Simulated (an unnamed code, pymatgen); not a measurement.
**Powder pattern of ScVB2**

Space group R-3m (no. 166), a = 3.2117 Å, c = 15.7266 Å.

```
site  atom    x    y       z
  3a     V    0    0       0
  3b    Sc  2/3  1/3     5/6
  6c     B  1/3  2/3  0.9322
```

The structure is made up (other elements in a known structure type) and was relaxed with DFT (PBEsol) in that symmetry; it need not be stable.

Give the powder pattern for Co Kα1 X-rays, λ = 1.78896 Å, 2θ from 5° to 120° (lines of intensity 1 or more; isotropic B of 1.46 Å² (V), 1.17 Å² (Sc) and 1.73 Å² (B)).

| 2θ (°) | d (Å) | I | hkl |
| --- | --- | --- | --- |
| 19.649 | 5.2422 | 3.7 | 003 |
| 39.890 | 2.6222 | 86.1 | 012 |
| 39.908 | 2.6211 | 30.4 | 006 |
| 46.398 | 2.2707 | 100.0 | 104 |
| 67.698 | 1.6059 | 26.2 | 110 |
| 67.723 | 1.6053 | 24.4 | 018 |
| 81.560 | 1.3695 | 7.9 | 202 |
| 81.572 | 1.3693 | 16.6 | 116 |
| 81.595 | 1.3690 | 9.0 | 1 0 10 |
| 86.036 | 1.3111 | 11.6 | 024 |
| 86.082 | 1.3105 | 3.4 | 0 0 12 |
| 103.971 | 1.1353 | 7.3 | 208 |
| 118.277 | 1.0420 | 8.0 | 122 |
| 118.317 | 1.0418 | 4.6 | 0 2 10 |
| 118.356 | 1.0416 | 5.2 | 0 1 14 |

The strongest lines are 104 at 46.40°, 012 at 39.89° and 006 at 39.91°. These are simulated lines (pymatgen; kinematic powder X-ray diffraction, neutral independent atoms without anomalous dispersion, Lorentz-polarisation factor of an unpolarised beam without monochromator). In this Laue class inequivalent planes fall at the same angle; a line is named by one strong member, which may differ between radiations.

Intensity goes as |F|² × multiplicity × Lorentz-polarisation factor, with F = Σ f exp(−B s²) × Σ exp 2πi(hx + ky + lz) over the elements, s = sin θ/λ (f in electrons):

| hkl | s (Å⁻¹) | V: f·T × phase sum | Sc: f·T × phase sum | B: f·T × phase sum | abs F | m | LP | I |
| --- | --- | --- | --- | --- | --- | --- | --- | --- |
| 104 | 0.220 | 15.24 × (3.00) | 13.73 × (3.00) | 2.30 × (5.55) | 99.7 | 6 | 10.3 | 100.0 |
| 122 | 0.480 | 7.16 × (3.00) | 6.81 × (3.00) | 1.06 × (-5.89) | 35.7 | 12 | 3.2 | 8.0 |
| 0 0 12 | 0.382 | 9.72 × (3.00) | 9.01 × (3.00) | 1.34 × (2.34) | 59.3 | 2 | 3.0 | 3.4 |

For 104, |F| is 99 % of what all atoms in phase would give; for 122 it is 74 %.

Q: Which lines appear with neutrons of λ = 2.52 Å (absorption by B left out) between 10° and 150°, and how strong are they (all lines; no thermal factor)?

| 2θ (°) | d (Å) | I | hkl |
| --- | --- | --- | --- |
| 27.815 | 5.2422 | 29.8 | 003 |
| 54.778 | 2.7389 | 54.1 | 101 |
| 57.437 | 2.6222 | 0.6 | 012 |
| 57.464 | 2.6211 | 0.8 | 006 |
| 67.408 | 2.2707 | 99.7 | 104 |
| 74.418 | 2.0836 | 57.9 | 015 |
| 92.263 | 1.7477 | 5.4 | 107 |
| 92.286 | 1.7474 | 21.7 | 009 |
| 103.371 | 1.6059 | 71.9 | 110 |
| 103.419 | 1.6053 | 53.7 | 018 |
| 110.292 | 1.5354 | 26.0 | 113 |
| 130.883 | 1.3853 | 29.6 | 021 |
| 133.871 | 1.3695 | 0.4 | 202 |
| 133.903 | 1.3693 | 3.1 | 116 |
| 133.967 | 1.3690 | 5.8 | 1 0 10 |
| 147.897 | 1.3111 | 100.0 | 024 |
| 148.070 | 1.3105 | 18.3 | 0 0 12 |

The strongest lines are 024 at 147.90°, 104 at 67.41° and 110 at 103.37°. Calculated with pymatgen: kinematic powder neutron diffraction, constant wavelength, bound coherent scattering lengths of natural elements, Lorentz factor 1/(sin² θ cos θ), nuclear scattering alone. In this Laue class inequivalent planes fall at the same angle; a line is named by one strong member, which may differ between radiations.

Scattering powers: V Z = 23, b = -0.3824 fm, Sc Z = 21, b = 12.29 fm and B Z = 5, b = 5.3 fm. V scatters neutrons with a negative length.

Natural B absorbs thermal neutrons strongly, which the calculation leaves out; a real measurement needs a thin or isotope-enriched sample.

What the underlying runs cost (ScVB2), all on 4 threads of Intel Xeon at 2.60GHz (Ice Lake), shared host:

| program | run | level | atoms | k-mesh | cutoff | wall time |
| --- | --- | --- | --- | --- | --- | --- |
| pymatgen | X-ray powder pattern | – | – | – | – | 1.4 s |
| pymatgen | neutron powder pattern | – | – | – | – | 1.6 s |
| unnamed code | cell relaxation | PBEsol, spin-polarised | 4 | 10×10×10 | 420 eV | 28 s |

[Logs are printed without paths, hosts, clocks, repeated set-up lines and the standing remarks that a program may print on its own settings, such as how far it seeks lower states.]

[A formula made up here can match a known compound.]
